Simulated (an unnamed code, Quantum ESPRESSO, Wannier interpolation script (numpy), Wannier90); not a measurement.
# Berry curvature and Hall response of 2H MoBrI monolayer, part 3 of 3

Wanted: a Wannier model of 2H MoBrI monolayer with spin–orbit coupling, checked against the run, and its Hall response.

Quantum ESPRESSO and Wannier90; PBE, plane waves, spinors with spin–orbit coupling; Wannier interpolation.

So far. Step 4 (The state with spin–orbit coupling): The run ends ferromagnetic, in the typed pattern.

## 11. Interpolation on dense meshes

Level of this step: Wannier interpolation of PBE plane-wave DFT on spinors with spin-orbit coupling, PseudoDojo norm-conserving fully relativistic potentials; rigid bands, intrinsic parts; majority spin along the axis (Wannier interpolation script (numpy)).

The Berry curvature peaks sharply where spin–orbit coupling splits states near the Fermi energy, so the sum is repeated on finer meshes, and a temperature smooths the occupation step.

A script takes Wannier90's subspace and gauge as they are, with no iterations of its own, and reads the exact spin matrices. Pairs of states closer than 0.02 eV are damped in the spin and orbital sums (the key broadening serves the optics alone). Meshes are rounded to multiples of the Wannier mesh, and the results are averaged over the point group, which imposes its zeros and equalities. The cell holds 16.7 Å along the normal, vacuum included. Logs give S/cm of that cell; tables and results give the sheet's conductance, and components with a current or field along the normal have no meaning. The axis is that of the majority spin, which the programs print as a positive magnetization.

File berry.in:

```
seed = w
model = wannier90
reduce_mesh = true
fermi_energy = 1.54903
temperature = 100
threads = 4
electrons = 20
moments = -0.000 0.000 1.555  -0.000 0.000 0.109  -0.000 0.000 -0.029
meshes = 52 52 1  108 108 1  160 160 1
outer_window = -15.2 18.61
frozen_window = -15.2 3.5
broadening = 0.05
plane = -0.5 -0.5 -0.0  1 0 0  0 1 0
plane_points = 61
node_window = 0.2
node_mesh = 14
```

The run is started by

```sh
> python berry.py berry.in
```

Output:

```text
Wannier interpolation of Berry-phase quantities

 bands 94, functions 28, k-points 16 (4 4 1), neighbours 8
 states in the outer window: 81 to 93; frozen: 26 to 27
 subspace: Omega_I = 35.4095 A^2 [...]; least singular value of the projections 1.96e-01; [...]; share on the trial orbitals 0.9191
 total spread 48.7604 A^2
   n      centre (A)                     spread (A^2)
   1    0.0000    0.0000    9.2852     3.0533
   2   -0.0001    0.0000    9.4221     2.5745
   3    0.0000    0.0000    8.2497     1.4715
   4    0.0000    0.0000    8.2186     1.7268
   5    0.0000   -0.0021    8.2482     1.4705
   6    0.0000   -0.0066    8.2356     1.6623
[...]
sums are averaged over 6 operations of the point group (3 with time reversal)
 Fermi level of the model for 20 electrons at 100 K: 1.6088 eV (+60 meV from the typed one)
 model ready after 1 s

 anomalous Hall conductivity at the Fermi level (S/cm)
   mesh            T = 0: yz          zx          xy    |  T: yz          zx          xy       seconds   points summed
   52   52    1          0.0         0.0        -3.6  |         0.0         0.0        -3.2       0.9      2704
  108  108    1          0.0         0.0        -3.5  |         0.0         0.0        -3.2       0.7      2176
  160  160    1          0.0         0.0        -3.6  |         0.0         0.0        -3.2       1.4      4592
 mesh 52 52 1: spin Hall z:xy x:yz y:zx      -0.8       1.8       1.0; orbital     143.7     -97.7     164.7; Nernst   0.000   0.000   0.008
 mesh 108 108 1: spin Hall z:xy x:yz y:zx      -0.8       1.8       1.0; orbital     143.7     -97.7     164.7; Nernst   0.000   0.000   0.008
 mesh 160 160 1: spin Hall z:xy x:yz y:zx      -0.8       1.8       1.0; orbital     143.6     -97.7     164.6; Nernst   0.000   0.000   0.008
 largest part removed by the averaging on the shifted mesh 52 52 1 (noise of model and mesh): ahc 0, shc 0, ohc 0

 at the Fermi level, T = 100 K: states below 20.000, density of states 1.212 /eV a cell
 anomalous Nernst conductivity yz zx xy (A/(m K)):     0.000     0.000     0.008
 plasma energies xx yy zz (eV):    0.321    0.321    0.000
 spin moment of the model (muB):    0.000    0.000    1.996
 orbital moment about the atoms (muB):   0.0000   0.0000  -0.0157
 spin Hall conductivity ((hbar/e) S/cm); rows current, columns field
   x         5.6        0.0        0.0
             0.0       -5.6        1.8
             0.0       -1.0        0.0
   y         0.0       -5.6       -1.8
            -5.6        0.0        0.0
             1.0        0.0        0.0
   z         0.0       -0.8        0.0
             0.8        0.0        0.0
             0.0        0.0        0.0
 orbital (atom-centred) Hall conductivity ((hbar/e) S/cm); rows current, columns field
   x       140.9        0.0        0.0
             0.0     -140.9      -97.7
             0.0     -164.6        0.0
   y         0.0     -140.9       97.7
          -140.9        0.0        0.0
           164.6        0.0        0.0
   z         0.0      143.6        0.0
          -143.6        0.0        0.0
             0.0        0.0        0.0
 Berry curvature dipole D_ab:   0.0000  -0.0003   0.0000   0.0003   0.0000   0.0000   0.0000   0.0000   0.0000

[...]
curvature map on 61 x 61 points: largest |Omega| x y z (A^2)        2.2        1.9       36.9

 touching points of neighbouring bands within 0.2 eV: 0 found (0 s; the search isn't exhaustive)
    k (fractional)              lower band  E-EF (eV)  Chern number

 done after 5 s
```

The job ended after 5.4 s (4 threads of Arm Neoverse V2, shared host; peak memory 0.15 GiB).

Counting electrons on the dense mesh moves the Fermi energy by +60 meV from the typed one; the mesh and smearing of the self-consistent run and the miss of the model all enter. All sums of the script use the moved value.

The model follows the run's bands within 1.5 eV of the Fermi energy to 26 meV r.m.s. and 90 meV at worst, inside the 50 and 400 meV that were set as limits.

On the meshes from coarse to fine the Hall conductance at 100 K reads -0.014, -0.014 and -0.014 e²/h. The value is small.

On the meshes from coarse to fine the spin Hall component z:xy at 100 K reads -0.003, -0.003 and -0.003 (hbar/e) e²/h. The value is small.

T = 100 K, mesh [160, 160, 1]. The anomalous Hall conductivity, xy by shift of the Fermi energy, zero at the neutral filling:

```tsv
shift of the Fermi energy (eV)	anomalous Hall conductivity, xy (e²/h)
-1.50	0.001
-1.40	0
-1.30	-0.012
-1.20	-0.063
-1.10	-0.102
-1.00	-0.093
-0.90	-0.08
-0.80	-0.437
-0.65	-1.14
-0.55	-0.396
-0.45	-0.67
-0.35	-0.176
-0.25	0.065
-0.15	0.015
-0.05	-0.018
0.00	-0.014
0.05	-0.199
0.15	-0.783
0.25	-0.854
0.35	-0.052
0.45	-0.158
0.55	-0.21
0.65	-0.451
0.80	2.39
0.90	1.6
1.00	2.22
1.10	0.805
1.20	0.334
1.30	0.029
1.40	0.919
1.50	0.045
```

Bands and moments of 0 K. Table of anomalous Nernst conductivity, xy by T:

```tsv
T (K)	anomalous Nernst conductivity, xy (nA/K)
50	-0.03
100	0.013
150	0.13
200	0.283
300	0.597
400	0.869
500	1.07
```

T = 100 K, mesh [160, 160, 1]. The spin Hall conductivity, z:xy by shift of the Fermi energy, zero at the neutral filling:

```tsv
shift of the Fermi energy (eV)	spin Hall conductivity, z:xy ((hbar/e) e²/h)
-1.50	0.009
-1.35	0.01
-1.20	-0.019
-1.05	-0.029
-0.95	-0.048
-0.80	-0.045
-0.65	0.361
-0.50	0.129
-0.35	0.068
-0.20	-0.034
-0.05	-0.005
0.00	-0.003
0.05	0.09
0.20	0.413
0.35	0.894
0.50	0.437
0.65	0.241
0.80	-0.303
0.95	0.857
1.05	0.865
1.20	0.153
1.35	0.292
1.50	0.029
```

Sign(Ω) log10(1 + |Ω|/Å²), Ω along z of the filled states over k along [1.0, 0.0, 0.0] and k along [0.0, 1.0, 0.0].

Ten even steps from '0' (-1.50) to '9' (1.38), each cell a mean:
```
544333333333444566677777776665
654443333333444566677788877766
665544433333444566677889988776
666554443333445556677789998877
766665544333345566667788999877
766666654333345566666777888877
766666665433334666666677777777
766667776643334567776666677777
666666777664444566777666666666
666666666665444456666666666666
555555566655444445556655555555
444444454444444444444444444444
444444444333344444433334444444
333333333333334555443333334333
333333333333334566654333333333
332223333333344667766543333333
322111233333445667776654443333
321000123333445566777665544333
332100012333444566666666554433
333211012333444556666666655443
433322222333344566666666665544
443333323333344566667777666655
```
Columns: k along [1.0, 0.0, 0.0] from -0.5 to 0.5; rows upwards: k along [0.0, 1.0, 0.0] from -0.5 to 0.5.

## 12. Spin Hall conductivity by postw90

postw90 gives one component by its own formula, as a check of size and sign.

File w.win:

```
(the same file with)
berry = true
berry_task = shc
shc_method = qiao
berry_kmesh = 48 48 1
shc_alpha = 1
shc_beta = 2
shc_gamma = 3
kubo_adpt_smr = false
kubo_smr_fixed_en_width = 0.05
fermi_energy_min = 0.5490
fermi_energy_max = 2.5490
fermi_energy_step = 0.1
```

The run is started by

```sh
> OMP_NUM_THREADS=1 mpirun -n 4 postw90.x w > shc.out
```

Output:

```text
[excerpt: banners, tables of k-points and intermediate centres left out]
                                    SYSTEM
                                    ------
                              Lattice Vectors (Ang)
                    a_1     3.736937  -0.000000  -0.000000
                    a_2    -1.868469   3.236282  -0.000000
                    a_3    -0.000000  -0.000000  16.670000
                   Unit Cell Volume:     201.60338  (Ang^3)
                        Reciprocal-Space Vectors (Ang^-1)
                    b_1     1.681373   0.970741   0.000000
                    b_2     0.000000   1.941482   0.000000
                    b_3     0.000000   0.000000   0.376916
 *----------------------------------------------------------------------------*
 |   Site       Fractional Coordinate          Cartesian Coordinate (Ang)     |
 +----------------------------------------------------------------------------+
 | mo   1   0.00000   0.00000   0.49719   |    0.00000  -0.00000   8.28809    |
 | br   1   0.33333   0.66667   0.60490   |   -0.00000   2.15752  10.08375    |
 | i    1   0.33333   0.66667   0.39791   |   -0.00000   2.15752   6.63316    |
 *----------------------------------------------------------------------------*
 *-------------------------------- POSTW90 -----------------------------------*
 |  Number of Wannier Functions               :                28             |
 |  Number of electrons per state             :                 1             |
 |  Scissor shift applied to conduction bands :             0.000             |
 |  Number of valence bands                   :       not defined             |
 |  Fermi energy     :      21 steps from    0.549 to    2.549 eV             |
 |  Output verbosity (1=low, 5=high)          :                 1             |
[... cut ...]
 | Completeness relation is fully satisfied [Eq. (B1), PRB 56, 12847 (1997)]  |
 +----------------------------------------------------------------------------+
 |                  b_k Vectors (Ang^-1) and Weights (Ang^2)                  |
 |                  ----------------------------------------                  |
 |            No.         b_k(x)      b_k(y)      b_k(z)        w_b           |
 |            ---        --------------------------------     --------        |
 +----------------------------------------------------------------------------+
 |                           b_k Directions (Ang^-1)                          |
 |                           -----------------------                          |
 |            No.           x           y           z                         |
 |            ---        --------------------------------                     |
 +----------------------------------------------------------------------------+
 Reading restart information from file w.chk :
 written on   at 21:34:50 ... done
 Reading overlaps from w.mmn in get_AA_R
 Computed and read Wannier centres different. This can happen for guiding_centres=T
 Reading spin matrices from w.spn in get_SS_R : Created
 Reading spin matrices from w.spn in get_SHC_R : Created
 Reading overlaps from w.mmn in get_SHC_R
 Properties calculated in module  b e r r y
   * Spin Hall Conductivity
     Qiao's SHC (Phys.Rev.B 98.214402)
     Fermi energy scan
 Calculation started
 Interpolation grid: 48 48 1
 Using fixed smearing
       fixed smearing width    0.050 eV
 Output data files related to Spin Hall conductivity:
   * w-shc-fermiscan.dat
 All done: postw90 exiting
```

T = 0 K, mesh [48, 48, 1]. Spin Hall conductivity, z:xy against shift of the Fermi energy, zero at the Fermi energy typed for the model:

```tsv
shift of the Fermi energy (eV)	spin Hall conductivity, z:xy ((hbar/e) e²/h)
-1.000	-0.035
-0.900	-0.058
-0.800	-0.059
-0.700	0.083
-0.600	0.265
-0.500	0.029
-0.400	0.216
-0.300	0.07
-0.200	-0.042
-0.100	-0.024
0.000	-0.006
0.100	0.105
0.200	0.349
0.300	0.4
0.400	0.777
0.500	0.579
0.600	0.175
0.700	0.187
0.800	-0.035
0.900	0.271
1.000	0.69
```

The scan is centred on the Fermi energy typed for the model. At zero temperature and on this coarse mesh it is a rough check: at zero shift it gives -0.006 against -0.003 from the script's dense sum, whose Fermi energy is moved by +60 meV.

## 13. Results

- state: ferromagnetic
- anomalous Hall conductivity at 100 K, σ_xy: -0.014 e²/h
- anomalous Nernst conductivity at 100 K, α_xy: 0.013 nA/K
- spin Hall conductivity z:xy (spin:current,field) at 100 K: -0.003 (hbar/e) e²/h
- Wannier functions: 28, miss along the path 26 meV r.m.s. near the Fermi energy

In words: At 100 K the intrinsic Hall conductivity of the sheet is -0.014 e²/h. The spin Hall conductivity z:xy is -0.003 (hbar/e) e²/h. A shift of the Fermi energy by ±0.1 eV moves the largest component between -0.546 and -0.003 e²/h, so doping, disorder or another functional can change it much. The curvature on the map reaches about 37 Å². In the results only the spin Hall component with the spin along the moments is given; where spin–orbit splittings are small, it also hangs on the damping of close pairs (0.02 eV here). Only the intrinsic part is computed; wherever there are carriers, scattering adds side-jump and skew parts of either sign. The typed magnetic state was kept; it was not shown to be the lowest, and a real sample may order otherwise. Without a Hubbard U, semilocal functionals describe the d shells of such compounds poorly.

[Logs and program files are shortened in this print: banners, set-up blocks, solver, clock and traceback lines can be left out without a mark of their own.]

[Logs are printed without paths, hosts, clocks, repeated set-up lines and the standing remarks that a program may print on its own settings, such as how far it seeks lower states.]

[Hosts, paths, dates, database ids (printed as entryN), source tags and the programs' standing remarks are cut or masked in the printed files.]

[Where a cell is said to come from a database of computed structures, the database is the Materials Project.]

[Lattice constants of own cells that a recipe calls measured were typed without a cited source.]

[This study's Quantum ESPRESSO runs used version 7.5.]
